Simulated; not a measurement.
# Sr on Pd(100): change of the work function, part 5 of 5

How does Sr on the top site change the work function of Pd(100) as the layer fills?

Plane-wave DFT, PBE, built-in PAW.

So far, work function, upper face (eV): step 2 (the clean slab) 5.10; step 5 (adsorbate added, k-mesh 6×6×1, coverage 0.5 ML) 2.76; step 7 (the slab at 0.25 ML, atoms frozen) 2.13; step 8 (the substrate of the 0.25 ML cell alone) 5.09; step 9 (the adsorbate layer of the 0.25 ML cell alone) 2.59.

**10. Where the charge went at 0.25 ML**

This step: plane-wave DFT, PBE, built-in PAW; density difference on adsorption.

The densities of the parts are taken from that of the whole and averaged over planes; the first moment of what is left gives the step in the potential.

Numbers from this step:

| Item | Value |
| --- | --- |
| largest charge moved | 0.009148 e/Å² |
| potential step from the moved charge | -2.956 eV |

The electron density difference oscillates, so the rows of the table below give means over windows of 1 Å about each position, cut where the curve ends. Its maxima inside the range that stand out by 2 % of the span (Å: e/Å³): 10.6: 4.3e-4, 11.3: 3.7e-4, 12.6: 0.00228, 13.3: 0.00263, 15.1: -6.7e-5, 16.0: 0.0162, 18.0: -0.00199. Its minima: 9.6: -2.7e-4, 11.0: -3.4e-4, 12.0: -3.6e-4, 13.0: -0.00279, 14.3: -0.00424, 15.3: -9.9e-4, 17.4: -0.00353, 18.7: -0.00445.

Planar mean, whole system less its parts. Electron density difference against z; means over each step:

z (Å), electron density difference (e/Å³) and a bar from the least value:
```
        6     0.0000 #######
        7     0.0000 #######
        8     0.0000 #######
        9     0.0000 #######
       10     0.0000 #######
       11     0.0001 #######
       12     0.0001 #######
       13     0.0005 ########
       14    -0.0026 ##
       15    -0.0012 #####
       16     0.0115 ##############################
       17    -0.0010 #####
       18    -0.0029 #
       19    -0.0036 
       20    -0.0009 #####
       21     0.0000 #######
       22     0.0000 #######
       23     0.0000 #######
       24     0.0000 #######
       25     0.0000 #######
```

Planar mean, whole system less its parts. The electrons moved below z by z:

```
z (Å)  electrons moved below z (e/Å²)
    6                          6.8e-7
    7                          4.2e-6
    8                         -2.6e-7
    9                          1.5e-5
   10                         -1.2e-4
   11                         -3.7e-5
   12                         -2.2e-5
   13                         -2.7e-5
   14                         -2.5e-4
   15                        -0.00318
   16                         0.00325
   17                         0.00859
   18                         0.00584
   19                         0.00203
   20                          1.5e-4
   21                         -5.2e-5
   22                         -2.5e-5
   23                         -7.1e-6
   24                         -1.5e-6
   25                         -1.3e-7
```

**11. A changed input**

This step: plane-wave DFT, PBE, built-in PAW.

System of this step: Sr/Pd(100). The cell holds 18 atoms: 16 Pd and 2 Sr. Cell: a = 5.501 Å, b = 5.501 Å, c = 27.439 Å, α = 90.0°, β = 90.0°, γ = 90.0°. Vacuum lies along c. The cell carries charge +1.

A run with a changed input: it repeats the earlier run at 0.5 ML with total_charge to 1, kpoints.mp_grid.shift to [0.5, 0.5, 0.0] and scf.mixing.preconditioner to resta.

Input file input.yaml:

```yaml
crystal:
  lattice:
    - [5.5012907576, 0.0, 0.0]
    - [0.0, 5.5012907576, 0.0]
    - [0.0, 0.0, 27.4392539683]
  atoms:
    - { symbol: Pd, position: [0.25, 0.25, 0.3279972557] }
    - { symbol: Pd, position: [0.0, 0.0, 0.398881107] }
    - { symbol: Pd, position: [0.25, 0.25, 0.4719501353] }
    - { symbol: Pd, position: [0.0, 0.0, 0.544193147] }
    - { symbol: Pd, position: [0.25, 0.75, 0.3279972557] }
    - { symbol: Pd, position: [0.0, 0.5, 0.398881107] }
    - { symbol: Pd, position: [0.25, 0.75, 0.4719501353] }
    - { symbol: Pd, position: [0.0, 0.5, 0.544193147] }
    - { symbol: Pd, position: [0.75, 0.25, 0.3279972557] }
    - { symbol: Pd, position: [0.5, 0.0, 0.398881107] }
    - { symbol: Pd, position: [0.75, 0.25, 0.4719501353] }
    - { symbol: Pd, position: [0.5, 0.0, 0.544193147] }
    - { symbol: Pd, position: [0.75, 0.75, 0.3279972557] }
    - { symbol: Pd, position: [0.5, 0.5, 0.398881107] }
    - { symbol: Pd, position: [0.75, 0.75, 0.4719501353] }
    - { symbol: Pd, position: [0.5, 0.5, 0.544193147] }
    - { symbol: Sr, position: [0.0, 0.0, 0.6720027443] }
    - { symbol: Sr, position: [0.5, 0.5, 0.6720027443] }
kpoints:
  mp_grid: { grid: [6, 6, 1], shift: [0.5, 0.5, 0.0] }
hamiltonian:
  xc: pbe
scf:
  occupations: { method: fermi_dirac, width: 0.1 }
  convergence: { dr2_threshold: 1.0e-08 }
  mixing: { preconditioner: resta }
efield:
  axis: 3
  dipole_correction: true
  ramp_position: 0.97
  ramp_width: 0.06
relax:
  f_tol: 0.02
  max_steps: 60
  constraints: [{ sites: [0, 1, 4, 5, 8, 9, 12, 13] }]
output:
  bader: true
  dos: { projected: true, e_range: [-8, 4] }
  write_potential: true
  write_density: true
  volumetric_format: npy
total_charge: 1
```

Launch:

```bash
dft run input.yaml --threads 4 --pin off --max-ram 12288MiB --backend cpu --events-out ev --progress --plain --runs-dir out
```

Numbers of over 12 decimals in the logs are rounded to 6 here.

What it wrote:

```text
Error: efield: with total_charge ≠ 0 without external_charges — the saw-weighted dipole of a charged cell depends on the ramp position (the isolated-slab reference a dipole correction restores does not exist for a charged slab), so the field energy is ill-defined under the jellium convention; neutralise the cell or drop the efield: block, which crystal.periodic lets a charged slab do
```

Run time: 0.03 s. Hardware: 4 threads of Intel Xeon Platinum 8375C at 2.90GHz (Ice Lake), shared host; peak memory 0.046 GiB.

The program refused the input before any cycle.

The program's message: “Error: efield: with total_charge ≠ 0 without external_charges — the saw-weighted dipole of a charged cell depends on the ramp position (the isolated-slab reference a dipole correction restores does no …”

**12. The same run with other settings**

System of this step: Pd(100). The cell holds 4 atoms: 4 Pd. Cell: a = 2.751 Å, b = 2.751 Å, c = 23.835 Å, α = 90.0°, β = 90.0°, γ = 90.0°. Vacuum lies along c.

Another changed input: it repeats the earlier run at 0 ML with scf.lower_state_search to standard and kpoints.mp_grid.grid from [11, 11, 1] to [14, 14, 1].

Input file input.yaml:

```yaml
crystal:
  lattice:
    - [2.7506453788, 0.0, 0.0]
    - [0.0, 2.7506453788, 0.0]
    - [0.0, 0.0, 23.835]
  atoms:
    - { symbol: Pd, position: [0.5, 0.5, 0.3775959723] }
    - { symbol: Pd, position: [0.0, 0.0, 0.4591986574] }
    - { symbol: Pd, position: [0.5, 0.5, 0.5408013426] }
    - { symbol: Pd, position: [0.0, 0.0, 0.6224040277] }
kpoints:
  mp_grid: { grid: [14, 14, 1] }
hamiltonian:
  xc: pbe
scf:
  occupations: { method: fermi_dirac, width: 0.1 }
  convergence: { dr2_threshold: 1.0e-08 }
  lower_state_search: standard
efield:
  axis: 3
  dipole_correction: true
  ramp_position: 0.97
  ramp_width: 0.06
relax:
  f_tol: 0.02
  max_steps: 60
  constraints: [{ sites: [0, 1] }]
output:
  write_potential: true
  write_density: true
  volumetric_format: npy
```

What it wrote:

```text
[...]
Crystal: 4 atoms, lattice volume = 180.337 Å³
Basis set: ecut = 420 eV, 3579 PW (Γ), exchange–correlation on 40×40×320 points (8 copies of the dense FFT grid, shifted against one another)
Bands: 44, of which v1, the nominal top of the filled ones, is band 36 counted from 1 (35 counted from 0)
Symmetry: 8 space group operations
k-points: 36 of 196
[...]
SCF iter   1: F=—  HF=-27890.103005 eV  |F-HF|=—  |Δ(HF+E_count)|=         —  Δρ=8.19e-3  dr2=7.55e-1  ethr=1.77e-3  p=0.000 e·Å  D=2.38e-13 V/Å  ΔV_dip=-0.00 eV  dr2_dipole=2.14e-8  V_vac-E_F(+/−)=4.79/4.79 eV  ⟨swp⟩=8.8  Hψ=7338  notcnv=0  defer=8
[...]
SCF iter  10: F=-27890.072427 eV  HF=-27890.072427 eV  |F-HF|=1.26e-8  |Δ(HF+E_count)|=   7.04e-8  Δρ=6.79e-7  dr2=7.54e-10  ethr=1.39e-11  p=-0.000 e·Å  D=-8.60e-9 V/Å  ΔV_dip=0.00 eV  dr2_dipole=6.85e-15  V_vac-E_F(+/−)=5.09/5.09 eV  ⟨swp⟩=9.1  Hψ=10288  notcnv=0
SCF 1 converged in 10 iterations: F = -27890.072427 eV  dr2 = 7.54e-10
[...]
relax step   1: F+E_penalty+E_count = -27890.07242708 eV  Δ(F+E_penalty+E_count) = +0.000e0 eV  max|allowed force component| = 1.989e-1 eV/Å  Δτ_max = 0.0000 Å  (10 SCF iters, accepted)
[...]
SCF iter  11: F=-27890.083935 eV  HF=-27890.083935 eV  |F-HF|=2.71e-9  |Δ(HF+E_count)|=   3.43e-8  Δρ=8.89e-7  dr2=3.36e-9  ethr=1.20e-11  p=-0.000 e·Å  D=-1.76e-4 V/Å  ΔV_dip=0.00 eV  dr2_dipole=5.65e-11  V_vac-E_F(+/−)=5.11/5.10 eV  ⟨swp⟩=9.2  Hψ=10315  notcnv=0
SCF 2 converged in 11 iterations: F = -27890.083935 eV  dr2 = 3.36e-9
[...]
relax step   2: F+E_penalty+E_count = -27890.08393519 eV  Δ(F+E_penalty+E_count) = -1.151e-2 eV  max|allowed force component| = 6.463e-2 eV/Å  Δτ_max = 0.1284 Å  (11 SCF iters, accepted)
SCF iter   1: F=—  HF=-27890.087164 eV  |F-HF|=—  |Δ(HF+E_count)|=         —  Δρ=2.25e-3  dr2=2.50e-2  ethr=1.27e-4  p=-0.000 e·Å  D=-1.76e-4 V/Å  ΔV_dip=0.00 eV  dr2_dipole=4.83e-3  V_vac-E_F(+/−)=5.10/5.09 eV  ⟨swp⟩=3.2  Hψ=3372  notcnv=0  defer=47
[...]
SCF iter   9: F=-27890.085033 eV  HF=-27890.085033 eV  |F-HF|=1.56e-8  |Δ(HF+E_count)|=   2.31e-8  Δρ=1.68e-6  dr2=7.45e-9  ethr=1.39e-11  p=-0.000 e·Å  D=-1.28e-4 V/Å  ΔV_dip=0.00 eV  dr2_dipole=4.96e-12  V_vac-E_F(+/−)=5.10/5.10 eV  ⟨swp⟩=8.0  Hψ=10778  notcnv=0
SCF 3 converged in 9 iterations: F = -27890.085033 eV  dr2 = 7.45e-9
relax step   3: F+E_penalty+E_count = -27890.08503298 eV  Δ(F+E_penalty+E_count) = -1.098e-3 eV  max|allowed force component| = 2.009e-3 eV/Å  Δτ_max = 0.0316 Å  (9 SCF iters, accepted)
[...]
SCF converged after 9 iterations
Free energy (F): -27890.085033 eV
[...]
Internal energy: -27889.822192 eV  (E = F + TS)
E sigma→0 (E₀):  -27889.953612 eV
Entropy (-TS):   -0.262841 eV (-65.710 meV/atom)
Fermi energy:    3.055433 eV
Dipole field:    D = -0.000125 V/Å  (p = -0.000124 e·Å, saw-weighted, corrected)
Work function:   Φ+ = 5.1049 eV   Φ− = 5.1019 eV
[...]
--- Forces (eV/Å), atoms counted from 1 ---
  atom   1  Pd     0.00000000     0.00000000    -0.18663699
  atom   2  Pd     0.00000000     0.00000000     0.18283746
  atom   3  Pd     0.00000000     0.00000000     0.00200919
  atom   4  Pd     0.00000000     0.00000000     0.00182592
  max |Σ_I F_I| component: 3.56e-5 eV/Å
--- Band table (eV; the first three rows and the last of 36) ---
  k-point 0: bands = [... 32 lower, 2.4707, 2.5269, 2.5269, 2.9190, 3.0503, 3.1544, 3.1544, 4.1603, ... 4 higher]
  k-point 1: bands = [... 32 lower, 2.2540, 2.3417, 2.6775, 2.8288, 2.9576, 2.9953, 3.1842, 4.4473, ... 4 higher]
  k-point 2: bands = [... 32 lower, 2.0691, 2.1162, 2.6712, 2.6872, 2.9407, 3.0501, 3.1924, 5.0673, ... 4 higher]
  k-point 35: bands = [... 32 lower, 3.3812, 3.4061, 3.6996, 3.7361, 7.5754, 7.5754, 9.8562, 9.8562, ... 4 higher]
--- The result so far, ahead of a search for a lower minimum behind the relaxation; the run's own can be another ---
--- Relaxed structure (3 steps of the walk, 3 accepted, 0 SCFs on fresh bases) ---
  F+E_penalty+E_count = -27890.08503298 eV   max|allowed force component| = 2.009e-3 eV/Å
  atoms:
    - { symbol: Pd, position: [0.5, 0.5, 0.377596] }
    - { symbol: Pd, position: [0.0, 0.0, 0.459199] }
    - { symbol: Pd, position: [0.5, 0.5, 0.543303] }
    - { symbol: Pd, position: [0, 0.0, 0.626465] }
--- Search for a lower minimum behind the relaxation: the rows below count on from the relaxation's ---
SCF iter   1: F=—  HF=-27890.110527 eV  |F-HF|=—  |Δ(HF+E_count)|=         —  Δρ=7.90e-3  dr2=6.89e-1  ethr=1.77e-3  p=-0.000 e·Å  D=-1.80e-5 V/Å  ΔV_dip=0.00 eV  dr2_dipole=5.11e-3  V_vac-E_F(+/−)=4.82/4.82 eV  ⟨swp⟩=8.6  Hψ=7195  notcnv=0  defer=11
[...]
SCF iter  11: F=-27890.085033 eV  HF=-27890.085033 eV  |F-HF|=1.98e-8  |Δ(HF+E_count)|=   3.26e-8  Δρ=1.20e-6  dr2=4.22e-9  ethr=1.39e-11  p=-0.000 e·Å  D=-1.26e-4 V/Å  ΔV_dip=0.00 eV  dr2_dipole=6.98e-11  V_vac-E_F(+/−)=5.10/5.10 eV  ⟨swp⟩=1.7  Hψ=4001  notcnv=0
SCF 1 converged in 11 iterations: F = -27890.085033 eV  dr2 = 4.22e-9
SCF converged after 9 iterations
Free energy (F): -27890.085033 eV
[...]
Internal energy: -27889.822192 eV  (E = F + TS)
E sigma→0 (E₀):  -27889.953612 eV
Entropy (-TS):   -0.262841 eV (-65.710 meV/atom)
Fermi energy:    3.055433 eV
Dipole field:    D = -0.000125 V/Å  (p = -0.000124 e·Å, saw-weighted, corrected)
Work function:   Φ+ = 5.1049 eV   Φ− = 5.1019 eV
[...]
--- Forces (eV/Å), atoms counted from 1 ---
  atom   1  Pd     0.00000000     0.00000000    -0.18663699
  atom   2  Pd     0.00000000     0.00000000     0.18283746
  atom   3  Pd     0.00000000     0.00000000     0.00200919
  atom   4  Pd     0.00000000     0.00000000     0.00182592
  max |Σ_I F_I| component: 3.56e-5 eV/Å
--- Band table (eV; the first three rows and the last of 36) ---
  k-point 0: bands = [... 32 lower, 2.4707, 2.5269, 2.5269, 2.9190, 3.0503, 3.1544, 3.1544, 4.1603, ... 4 higher]
  k-point 1: bands = [... 32 lower, 2.2540, 2.3417, 2.6775, 2.8288, 2.9576, 2.9953, 3.1842, 4.4473, ... 4 higher]
  k-point 2: bands = [... 32 lower, 2.0691, 2.1162, 2.6712, 2.6872, 2.9407, 3.0501, 3.1924, 5.0673, ... 4 higher]
  k-point 35: bands = [... 32 lower, 3.3812, 3.4061, 3.6996, 3.7361, 7.5754, 7.5754, 9.8562, 9.8562, ... 4 higher]
--- Relaxed structure (3 steps of the walk, 3 accepted, 0 SCFs on fresh bases) ---
  F+E_penalty+E_count = -27890.08503298 eV   max|allowed force component| = 2.009e-3 eV/Å
  atoms:
    - { symbol: Pd, position: [0.5, 0.5, 0.377596] }
    - { symbol: Pd, position: [0.0, 0.0, 0.459199] }
    - { symbol: Pd, position: [0.5, 0.5, 0.543303] }
    - { symbol: Pd, position: [0, 0.0, 0.626465] }
```

Elapsed: 27 s, on 4 threads; peak memory 0.65 GiB.

Step by step:

```
step  energy less that of the first step (eV)  largest force component (eV/Å)
   1                                   0.0000                          0.1989
   2                                  -0.0115                          0.0646
   3                                  -0.0126                          0.0020
   3                                  -0.0126                          0.0020
```

The run keeps the 8 symmetry operations that it works with, so distortions that break them were not tested.

The atoms that moved most (Å):

```
atom     dx     dy     dz  length
 Pd4  0.000  0.000  0.097   0.097
 Pd3  0.000  0.000  0.060   0.060
```

The relaxed structure:

```xyz
4
Lattice="2.7506 0.0000 0.0000 0.0000 2.7506 0.0000 0.0000 0.0000 23.8350" Properties=species:S:1:pos:R:3
Pd    1.3753    1.3753    9.0000
Pd    0.0000    0.0000   10.9450
Pd    1.3753    1.3753   12.9496
Pd    0.0000    0.0000   14.9318
```

Numbers from this step:

```
energy at zero smearing   : -27889.9536 eV
work function, upper face : 5.105 eV
dipole along the normal   : -1.24e-4 e·Å
```

```
                      quantity  this run  earlier run  difference
work function, upper face (eV)     5.105        5.104      5.3e-4
 dipole along the normal (e·Å)  -1.24e-4     -1.28e-4      3.7e-6
```

Nothing in the table moves by 0.01 in its unit (for the dipole 0.5 % and 5e-5 e·Å). The run took 41 SCF cycles against 30.

From the first step to the last the energy fell by 0.013 eV, and the largest move was 0.10 Å (Pd4).

**13. What came out**

| Item | Value |
| --- | --- |
| work function of the clean face | 5.10 eV |
| work function at 0.11 ML | 2.58 eV |
| work function at 0.25 ML | 2.13 eV |
| work function at 0.5 ML | 2.76 eV |
| dipole per adsorbate at 0.11 ML, positive end outwards | 4.55 D |
| step of the potential from the moved charge at 0.25 ML, upper less lower side, atoms held | -2.96 eV |

In words: Sr lowers the work function of Pd(100) at the lowest coverage, by 2.52 eV: the adsorbate layer has its positive end outwards. The dipole per adsorbate falls from 4.55 to 0.94 D as the layer fills. Neighbouring dipoles depolarise each other, and heights and bonding change with coverage too. The work function passes a minimum near 0.25 ML among the coverages run and rises again. The slab has 4 layers, at the tabulated experimental lattice constant, one starting site was run, and quantum-size effects of a slab this thin can reach one or two tenths of an eV.

[Logs are printed without paths, hosts, clocks, repeated set-up lines and the standing remarks that a program may print on its own settings, such as how far it seeks lower states.]

[Hosts, paths, dates, database ids (printed as entryN), source tags and the programs' standing remarks are cut or masked in the printed files.]

[Maps of the electrostatic potential energy from the program leave out the sawtooth potential of an applied field or a dipole correction, so their vacuum need not be flat; planar profiles and work functions include it.]
